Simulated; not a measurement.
# In_Si (0) in a 54-atom cell of SiC (F-43m)

One charge state (0) of a substitutional impurity in SiC (F-43m), run in a cell of 54 host atoms with 1 Si taken out and 1 In put in.

Calculated with an electronic-structure code; plane-wave PAW DFT, r2SCAN, HSE06 and PBE0; relaxation and single points of a defect supercell.

Most raw output is cut from this account.

In doubt: a hybrid run on one k-point (step 3), which bears on gaps, levels and energies.

### Step 1. Set-up

The cell holds 54 atoms: 26 Si, 27 C and 1 In. Its edges and angles: a = 9.242 Å, b = 9.242 Å, c = 9.242 Å, α = 60.0°, β = 60.0°, γ = 60.0°. It derives from SiC (space group F-43m). Nearest the centre at fractional (0.333, 0.667, 0.667): In35 at 0.00 Å, C30 at 1.89 Å, C34 at 1.89 Å, C36 at 1.89 Å, C18 at 1.89 Å, Si25 at 3.08 Å, Si23 at 3.08 Å, Si13 at 3.08 Å.

As a file:

```xyz
54
Lattice="0.0000 6.5349 6.5349 6.5349 0.0000 6.5349 6.5349 6.5349 0.0000" Properties=species:S:1:pos:R:3 pbc="T T T"
Si    0.0000    0.0000    0.0000
C     1.0891    1.0891    1.0891
Si    2.1783    2.1783    0.0000
C     3.2674    3.2674    1.0891
Si    4.3566    4.3566    0.0000
C     5.4457    5.4457    1.0891
Si    2.1783    0.0000    2.1783
C     3.2674    1.0891    3.2674
Si    4.3566    2.1783    2.1783
C     5.4457    3.2674    3.2674
Si    6.5349    4.3566    2.1783
C     7.6240    5.4457    3.2674
Si    4.3566    0.0000    4.3566
C     5.4457    1.0891    5.4457
Si    6.5349    2.1783    4.3566
C     7.6240    3.2674    5.4457
Si    8.7132    4.3566    4.3566
C     9.8023    5.4457    5.4457
Si    0.0000    2.1783    2.1783
C     1.0891    3.2674    3.2674
Si    2.1783    4.3566    2.1783
C     3.2674    5.4457    3.2674
Si    4.3566    6.5349    2.1783
C     5.4457    7.6240    3.2674
Si    2.1783    2.1783    4.3566
C     3.2674    3.2674    5.4457
Si    4.3566    4.3566    4.3566
C     5.4457    5.4457    5.4457
Si    6.5349    6.5349    4.3566
C     7.6240    7.6240    5.4457
Si    4.3566    2.1783    6.5349
C     5.4457    3.2674    7.6240
Si    6.5349    4.3566    6.5349
C     7.6240    5.4457    7.6240
In    8.7132    6.5349    6.5349
C     9.8023    7.6240    7.6240
Si    0.0000    4.3566    4.3566
C     1.0891    5.4457    5.4457
Si    2.1783    6.5349    4.3566
C     3.2674    7.6240    5.4457
Si    4.3566    8.7132    4.3566
C     5.4457    9.8023    5.4457
Si    2.1783    4.3566    6.5349
C     3.2674    5.4457    7.6240
Si    4.3566    6.5349    6.5349
C     5.4457    7.6240    7.6240
Si    6.5349    8.7132    6.5349
C     7.6240    9.8023    7.6240
Si    4.3566    4.3566    8.7132
C     5.4457    5.4457    9.8023
Si    6.5349    6.5349    8.7132
C     7.6240    7.6240    9.8023
Si    8.7132    8.7132    8.7132
C     9.8023    9.8023    9.8023
```

The host's dielectric constants go in as inputs: 7.06 for the electrons alone, 10.43 with the ions, computed on the host (DFPT, PBEsol, on the r2SCAN cell), and a cell off the functional's own equilibrium shifts the ionic part.

The cell's shortest repeat is 9.2 Å.

The total moment is held at 1 μB.

### Step 2. Relaxation, r2SCAN

Random displacements of about 0.05 Å break the site symmetry at the start, so that the relaxation can reach a distorted minimum if there is one. Forces are taken on a 2×2×2 shifted mesh. The electron count is odd, so at least one spin is unpaired; this run locks the moment at 1 μB.

q0_M1.relax/input.yaml

```yaml
crystal:
  lattice:
    - [0.0, 2.17829624, 2.17829624]
    - [2.17829624, 0.0, 2.17829624]
    - [2.17829624, 2.17829624, 0.0]
  atoms:
    - { symbol: Si, position: [0.0, 0.0, 0.0] }
    - { symbol: C, position: [0.25, 0.25, 0.25] }
  supercell: [3, 3, 3]
  defects: [{ substitution: { at: 34, symbol: In } }]
basis:
  ecutwfc: 500
  xc_grid: 2
hamiltonian:
  xc: r2scan
  pseudopotentials: { kind: paw, paw: { folder: soft_1 } }
kpoints:
  mp_grid: { grid: [2, 2, 2], shift: [0.5, 0.5, 0.5] }
magnetization:
  spin_polarized: true
  initial_magnetization: 1
  spin_locking: { lock_magnetization: hard }
scf:
  occupations: { method: fixed }
  max_iter: 100
output:
  forces: true
  charged_corrections:
    epsilon: 7.06
    static_epsilon: 10.43
    defect_position: [0.333333, 0.666667, 0.666667]
relax:
  f_tol: 0.02
  max_steps: 60
  random_displacement: { amplitude: 0.05, seed: 9667 }
checkpoint:
  write: "../q0_M1.relax.run"
  compress: false
  write_wavefunctions: true
  write_every: 100000
```

Started as:

```bash
> dft run input.yaml --threads 4 --pin off --max-ram 18841MiB --backend cpu --events-out ev --progress --plain --runs-dir out
```

The job ended after 9.1 min (4 threads of Arm Neoverse V2, shared host; peak memory 3.3 GiB; 35 min of CPU time).

Relaxation path:

```tsv
step	energy less that of the first step (eV)	largest force component (eV/Å)
1	0.0000	5.7859
2	-3.6148	1.4852
3	-4.1877	0.2550
4	-4.1742	0.7749
5	-4.2009	0.0267
6	-4.2011	0.0111
7	-4.2011	0.0050
8	-4.2011	0.0053
9	-4.2012	0.0089
```

Relaxation step 4 was tried and not accepted.

The atoms that moved most (Å, from the sites as typed, ahead of the random displacement, the mean shift of all atoms taken out):

```tsv
atom	dx	dy	dz	length
C18	0.135	-0.141	-0.142	0.242
C30	-0.132	0.127	-0.138	0.229
C34	-0.130	-0.135	0.125	0.225
C36	0.119	0.117	0.117	0.204
Si17	0.004	-0.023	-0.022	0.032
Si29	-0.021	0.009	-0.020	0.030
Si33	-0.020	-0.019	0.010	0.030
Si31	0.013	0.015	0.018	0.026
```

The largest force component ends at 0.0089 eV/Å, within the tolerance of 0.02 eV/Å. The energy fell by 4.20 eV, counted from the randomly displaced start.

Neighbours of In35 at the end:

```tsv
atom	distance (Å)
C36	2.085
C34	2.112
C30	2.116
C18	2.133
Si53	3.092
Si23	3.096
Si31	3.096
Si51	3.097
Si47	3.098
Si21	3.104
Si25	3.105
Si5	3.107
Si13	3.108
Si33	3.112
Si29	3.113
Si17	3.119
```

### Step 3. Relaxation, HSE06

A change of functional changes the forces, most of all where a carrier localises, so the structure is relaxed again under HSE06.

The sampling is now one point at (¼, ¼, ¼).

q0_M1.hrelax/input.yaml

```yaml
crystal:
  checkpoint: "../q0_M1.relax.run"
  host: checkpoint
basis:
  ecutwfc: 420
  xc_grid: 2
hamiltonian:
  xc: hse06
  pseudopotentials: { kind: paw, paw: { folder: soft_1 } }
kpoints:
  mp_grid: { grid: [1, 1, 1], shift: [0.25, 0.25, 0.25] }
magnetization:
  spin_polarized: true
  initial_magnetization: 1
  spin_locking: { lock_magnetization: hard }
scf:
  occupations: { method: fixed }
  max_iter: 100
output:
  forces: true
  charged_corrections:
    epsilon: 7.06
    static_epsilon: 10.43
    defect_position: [0.333333, 0.666667, 0.666667]
relax:
  f_tol: 0.03
  max_steps: 40
  escape_saddle: false
checkpoint:
  write: "../q0_M1.hrelax.run"
  compress: false
  write_wavefunctions: true
  write_every: 100000
```

The job ended after 9.8 min (4 threads; peak memory 2 GiB).

Step by step:

```tsv
step	energy less that of the first step (eV)	largest force component (eV/Å)
1	0.0000	0.5421
2	-0.0527	0.2055
3	-0.0624	0.0408
4	-0.0631	0.0244
```

The atoms that moved most (Å):

```tsv
atom	dx	dy	dz	length
C18	0.016	-0.021	-0.021	0.034
In35	-0.005	0.017	0.018	0.026
Si17	-0.019	-0.012	-0.012	0.026
C36	0.019	0.012	0.012	0.025
Si5	0.002	-0.010	0.018	0.021
C30	0.014	-0.014	-0.002	0.020
C34	0.014	-0.001	-0.013	0.020
Si13	0.003	0.016	-0.010	0.020
```

The largest force component ends at 0.0244 eV/Å, within the tolerance of 0.03 eV/Å. The energy fell by 0.06 eV.

Neighbours of In35 at the end:

```tsv
atom	distance (Å)
C36	2.092
C34	2.094
C30	2.099
C18	2.191
Si53	3.065
Si51	3.075
Si47	3.076
Si23	3.091
Si31	3.091
Si21	3.108
Si25	3.111
Si33	3.122
Si29	3.124
Si5	3.132
Si13	3.135
```

### Step 4. Levels and charges at this geometry

The relaxed structure is kept and the sampling changed to a 2×2×2 shifted mesh. This run also reports how far each state near the gap is spread, and the spin density at the nuclei.

The sampling is now a 2×2×2 shifted mesh.

q0_M1.hyb/input.yaml

```yaml
crystal:
  checkpoint: "../q0_M1.hrelax.run"
  host: checkpoint
basis:
  ecutwfc: 420
  xc_grid: 2
hamiltonian:
  xc: hse06
  pseudopotentials: { kind: paw, paw: { folder: soft_1 } }
kpoints:
  mp_grid: { grid: [2, 2, 2], shift: [0.5, 0.5, 0.5] }
magnetization:
  spin_polarized: true
  initial_magnetization: 1
  spin_locking: { lock_magnetization: hard }
scf:
  occupations: { method: fermi_dirac, width: 0.01 }
  max_iter: 100
output:
  forces: true
  charged_corrections:
    epsilon: 7.06
    static_epsilon: 10.43
    defect_position: [0.333333, 0.666667, 0.666667]
  eigenvalues: true
  eigenstates: { localisation: true }
  populations: true
  efg: {}
  write_density: true
  write_potential: true
  volumetric_format: npy
checkpoint:
  read: "../q0_M1.hrelax.run"
  write: "../q0_M1.hyb.run"
  compress: false
  write_wavefunctions: false
  write_every: 100000
```

Wall time 12 min (4 threads); peak memory 6.8 GiB; 47 min of CPU time.

Under HSE06 at a 2×2×2 shifted mesh the largest force component on this structure is 0.52 eV/Å, so it isn't at rest in these settings.

From eigenstates.tsv, first k-point; energies on the run's zero. The participation number counts the atoms that a state is spread over, of 54; bands count from 0.

```tsv
spin	band	energy (eV)	occupation	participation	largest share on	share
down	105	8.248	1.00	35.8	C20	0.05
down	106	8.367	1.00	34.5	C12	0.05
down	107	8.380	1.00	35.4	C28	0.06
down	108	8.795	1.00	32.5	C10	0.06
down	109	8.824	1.00	33.2	C10	0.05
down	110	8.941	1.00	9.8	C36	0.26
down	111	9.685	0.00	10.0	C34	0.20
down	112	10.190	0.00	7.3	C18	0.31
down	113	12.564	0.00	49.0	Si9	0.03
down	114	12.598	0.00	48.6	Si9	0.03
down	115	12.610	0.00	49.2	Si27	0.03
up	107	8.325	1.00	33.9	C28	0.07
up	108	8.706	1.00	29.8	C34	0.07
up	109	8.709	1.00	30.1	C30	0.07
up	110	8.841	1.00	9.7	C36	0.27
up	111	9.224	1.00	15.4	C34	0.17
up	112	9.249	1.00	14.6	C18	0.18
up	113	12.559	0.00	48.9	Si9	0.03
up	114	12.594	0.00	48.6	Si9	0.03
up	115	12.603	0.00	49.3	Si27	0.03
up	116	13.365	0.00	48.4	Si53	0.04
up	117	13.377	0.00	47.6	Si29	0.03
```

Löwdin populations of the atoms near the centre, and their excess over far atoms of the same element, which can also hold differences between inequivalent host sites (the log counts sites from 0):

```tsv
atom	distance from the centre (Å)	electrons	excess
In35	0.03	12.241	-
C34	2.09	4.956	0.004
C30	2.10	4.953	0.001
C36	2.12	5.003	0.051
C18	2.16	4.876	-0.077
Si51	3.09	2.959	-0.003
Si47	3.10	2.960	-0.002
Si53	3.10	2.951	-0.012
```

The largest moments in the atoms' spheres: C18 0.19, C30 0.09, C34 0.09, C42 0.06, C50 0.06, C20 0.03 μB.

Isotropic hyperfine couplings from the contact spin densities (Fermi contact term with core polarisation, no dipolar part), the largest:

```tsv
atom	isotope	distance from the centre (Å)	contact spin density (e/Å³)	A (MHz)
In35	115In	0.03	-2.57	-374.9
C18	13C	2.16	0.180	30.1
Si5	29Si	3.11	-0.188	24.8
Si13	29Si	3.12	-0.186	24.6
Si17	29Si	3.13	-0.135	17.8
Si47	29Si	3.10	-0.123	16.2
Si51	29Si	3.09	-0.121	16.0
Si25	29Si	3.12	-0.0895	11.8
Si21	29Si	3.10	-0.0884	11.6
C30	13C	2.10	0.0635	10.6
```

Spin density in the ac plane at fractional y = 0.667, through the centre, with atoms of Si and In within 0.45 Å of it.

Ten even steps from '_' (-0.005 e/Å³) to '@' (0.067 e/Å³), each cell a mean:
```
____________________________________________________
..__________________________________________________
..__________________....________________________....
::..::::::....______........______....__....____..::
....++##++--....________......____............____..
____==@@@@==......________......__....__..::::..____
____::**##==..::::..________....__________..::..____
______::----..::==--......__________________......__
________....____::==--::....________________________
__________________....::::..________________________
__________________....::::..________________________
________________..::----::..________________________
________________..::====::..________________________
__________________..::::....________________________
________________________........____________________
________________________..::::..____________________
________________________........____________________
__________________________________......____________
__________________....____________..::::..__________
__________________........________..::::..__________
____________________......________....::......______
________________________..______________..::::::..__
________________________________________..----::..__
________________________________________..........__
```
Columns run along a (9.2 Å), rows up along c (9.2 Å). Atoms in or near the plane, at fractional coordinates: Si at (0.00, 0.01), Si at (0.00, 0.33), Si at (0.00, 0.67), Si at (0.34, 0.00), Si at (0.33, 0.33), In at (0.34, 0.67), Si at (0.67, 0.00), Si at (0.67, 0.33), Si at (0.67, 0.67).

Electrostatic potential energy in the ac plane at fractional y = 0.667, through the centre, with atoms of Si and In within 0.45 Å of it. With pseudopotentials it is smooth inside the atoms' cores, unlike the true potential.

Ten even steps from '_' (-26 eV) to '@' (11 eV), each cell a mean:
```
--..::##@@@@%%--..--__--%%@@@@**..--::__**@@@@%%==__
::..--##@@@@@@##==....==%%@@@@@@**::__..**@@@@@@%%++
%%####%%@@@@@@@@%%##**##@@@@@@@@@@%%****%%@@@@@@@@@@
@@%%%%@@@@@@@@@@@@@@%%%%@@@@@@@@@@@@%%%%%%@@@@@@@@@@
%%####%%@@%%####%%@@%%####%%@@%%%%@@%%**++%%@@%%%%%%
**####%%@@##==::::++%%%%##%%##==::==####++**%%**----
..==%%@@@@##::______--%%@@%%##......::**##%%%%==__..
++..++@@@@%%--________++%%@@%%::::**--::##@@@@**..==
==..::%%@@@@**::______::##@@@@**..--::__**@@@@%%--..
....--##@@@@@@**::____::##@@@@@@**::..::**@@@@@@%%==
##**##%%@@@@@@@@%%++==**%%@@@@@@@@%%##**%%@@@@@@@@%%
@@%%%%%%@@@@@@@@@@@@%%%%@@@@@@@@@@@@%%%%%%@@@@@@@@@@
@@%%****%%@@%%%%%%@@%%%%%%@@@@%%%%@@%%**++%%@@%%%%%%
**##**++##%%**--==##%%####%%%%==--++####++**%%**----
..==####%%%%--__....**####%%##..__..::**##%%%%++__..
**..++%%@@%%==..++==..**%%@@%%::::**::::%%@@@@**..==
==..::##@@@@##::::==__==%%@@@@**..----__**@@@@%%==..
..__--##@@@@@@##--..__==%%@@@@@@**::__..**@@@@@@%%==
##**##%%@@@@@@@@%%****##@@@@@@@@@@%%****%%@@@@@@@@@@
@@%%%%%%@@@@@@@@@@@@%%%%@@@@@@@@@@@@%%%%%%@@@@@@@@@@
@@%%****%%@@%%%%%%@@##++##@@@@%%%%@@%%**++%%@@%%##%%
++##**++##%%++----**##++++%%##==--++####++**%%**::::
..--####%%%%--__....++####%%##..__..::##%%%%%%==__..
**..==%%@@@@++..**++..**@@@@%%::::##::::%%@@@@**..==
```
Columns run along a (9.2 Å; values clipped at the 3rd and 97th percentile), rows up along c (9.2 Å). Atoms in or near the plane, at fractional coordinates: Si at (0.00, 0.01), Si at (0.00, 0.33), Si at (0.00, 0.67), Si at (0.34, 0.00), Si at (0.33, 0.33), In at (0.34, 0.67), Si at (0.67, 0.00), Si at (0.67, 0.33), Si at (0.67, 0.67).

Valence density in the ac plane at fractional y = 0.667, through the centre, with atoms of Si and In within 0.45 Å of it. It is the smooth field of the valence electrons, not physical close to the nuclei.

Values in units of 1e0 e/Å³, 13 rows by 16 columns, each cell a mean:
```
0.3 0.3 0.2 0.2 0.2 0.3 0.3 0.3 0.2 0.2 0.3 0.3 0.3 0.2 0.2 0.3
0.6 0.6 0.2 0.1 0.1 0.4 0.6 0.5 0.2 0.1 0.3 0.6 0.5 0.2 0.1 0.3
0.7 0.8 0.5 0.3 0.5 0.5 0.6 0.8 0.6 0.3 0.3 0.7 0.9 0.6 0.3 0.3
0.5 0.6 0.4 0.6 3.5 5.0 1.6 0.6 0.6 0.5 0.3 0.5 0.8 0.7 0.6 0.3
0.2 0.3 0.2 0.3 2.4 7.5 4.7 0.6 0.2 0.3 0.2 0.2 0.3 0.3 0.3 0.2
0.5 0.5 0.2 0.1 0.2 1.1 1.5 0.5 0.1 0.1 0.3 0.5 0.4 0.2 0.1 0.2
0.5 0.9 0.6 0.3 0.2 0.3 0.5 0.5 0.3 0.2 0.3 0.7 0.8 0.5 0.2 0.2
0.5 0.8 0.9 0.6 0.3 0.4 0.7 0.8 0.7 0.4 0.3 0.6 0.9 0.8 0.5 0.3
0.2 0.4 0.4 0.4 0.3 0.2 0.4 0.5 0.5 0.4 0.2 0.3 0.4 0.4 0.4 0.2
0.4 0.4 0.2 0.1 0.2 0.4 0.4 0.3 0.2 0.2 0.3 0.4 0.3 0.2 0.1 0.3
0.5 0.8 0.4 0.2 0.2 0.4 0.8 0.6 0.2 0.1 0.3 0.7 0.7 0.3 0.1 0.2
0.6 0.9 0.9 0.5 0.3 0.4 0.8 0.9 0.6 0.4 0.3 0.7 0.9 0.8 0.4 0.3
0.3 0.6 0.6 0.6 0.4 0.2 0.5 0.6 0.6 0.5 0.2 0.4 0.6 0.6 0.5 0.2
```
Columns run along a (9.2 Å), rows up along c (9.2 Å). Atoms in or near the plane, at fractional coordinates: Si at (0.00, 0.01), Si at (0.00, 0.33), Si at (0.00, 0.67), Si at (0.34, 0.00), Si at (0.33, 0.33), In at (0.34, 0.67), Si at (0.67, 0.00), Si at (0.67, 0.33), Si at (0.67, 0.67).

### Step 5. Single point on the relaxed structure, PBE0

PBE0 on the same structure is run to see how far the result rests on the functional.

q0_M1.hyb2/input.yaml, as its differences from q0_M1.hyb/input.yaml of step 4:

```diff
@@ -7,3 +7,3 @@
 hamiltonian:
-  xc: hse06
+  xc: pbe0
   pseudopotentials: { kind: paw, paw: { folder: soft_1 } }
@@ -25,11 +25,5 @@
   eigenvalues: true
-  eigenstates: { localisation: true }
-  populations: true
-  efg: {}
-  write_density: true
-  write_potential: true
-  volumetric_format: npy
 checkpoint:
   read: "../q0_M1.hrelax.run"
-  write: "../q0_M1.hyb.run"
+  write: "../q0_M1.hyb2.run"
   compress: false
```

The job ended after 12 min (4 threads; peak memory 6.7 GiB).

Under PBE0 at a 2×2×2 shifted mesh the largest force component on this structure is 0.52 eV/Å, so it isn't at rest in these settings.

The largest moments in the atoms' spheres: C18 0.20, C30 0.09, C34 0.09, C42 0.06, C50 0.06, C20 0.03 μB.

### Step 6. Results

* charge: 0
* total moment: 1.00 μB, locked in the input
* energy gained in the first finished relaxation of this state as set up: 4.20 eV, from the randomly displaced start
* largest displacement from the ideal sites (HSE06): 0.28 Å, counted against the far atoms
* neighbours of In35 (HSE06): C 2.09, C 2.09, C 2.10, C 2.19, Si 3.07, Si 3.08, Si 3.08, Si 3.09, Si 3.09, Si 3.11, Si 3.11, Si 3.12, Si 3.12, Si 3.13 Å
* move of In35 off its site: 0.03 Å
* states at the filling edge: highest filled above lowest empty
* largest moment in an atom's sphere: 0.19 μB on C18, 2.2 Å from the centre
* largest moment in an atom's sphere: 0.20 μB on C18, 2.2 Å from the centre

At charge 0 the cell relaxes by 4.20 eV from its start (a figure that depends in part on that start) in its first finished relaxation; after the last one (HSE06) atoms stand up to 0.28 Å from the ideal sites. The energy fell by 4.201 eV from the randomly displaced start; against the sites as typed, C18 ends farthest off, by 0.24 Å, once the mean shift is taken out. Under HSE06, first to last step the energy falls by 0.063 eV; the largest move, 0.034 Å, is that of C18. Under HSE06 at a 2×2×2 shifted mesh the largest force component on this structure is 0.52 eV/Å, so it isn't at rest in these settings. Under HSE06 at a 2×2×2 shifted mesh, the highest filled level lies above the lowest empty one, over k-points or spin channels, under a smearing of 0.01 eV. What this leaves open: spin–orbit coupling, which can matter with heavy atoms, is left out; the structures are those of HSE06; force components of up to 0.52 eV/Å remain in a run at the final settings.

[Logs are printed without paths, hosts, clocks, repeated set-up lines and the standing remarks that a program may print on its own settings, such as how far it seeks lower states.]

[Hosts, paths, dates, database ids (printed as entryN), source tags and the programs' standing remarks are cut or masked in the printed files.]

[A defect's name tells the site on which it was built; relaxed atoms can leave that site.]

[For some hosts the program warned that the k-mesh of the response run may be too coarse for force constants and the static dielectric constant; such warnings are not shown here.]
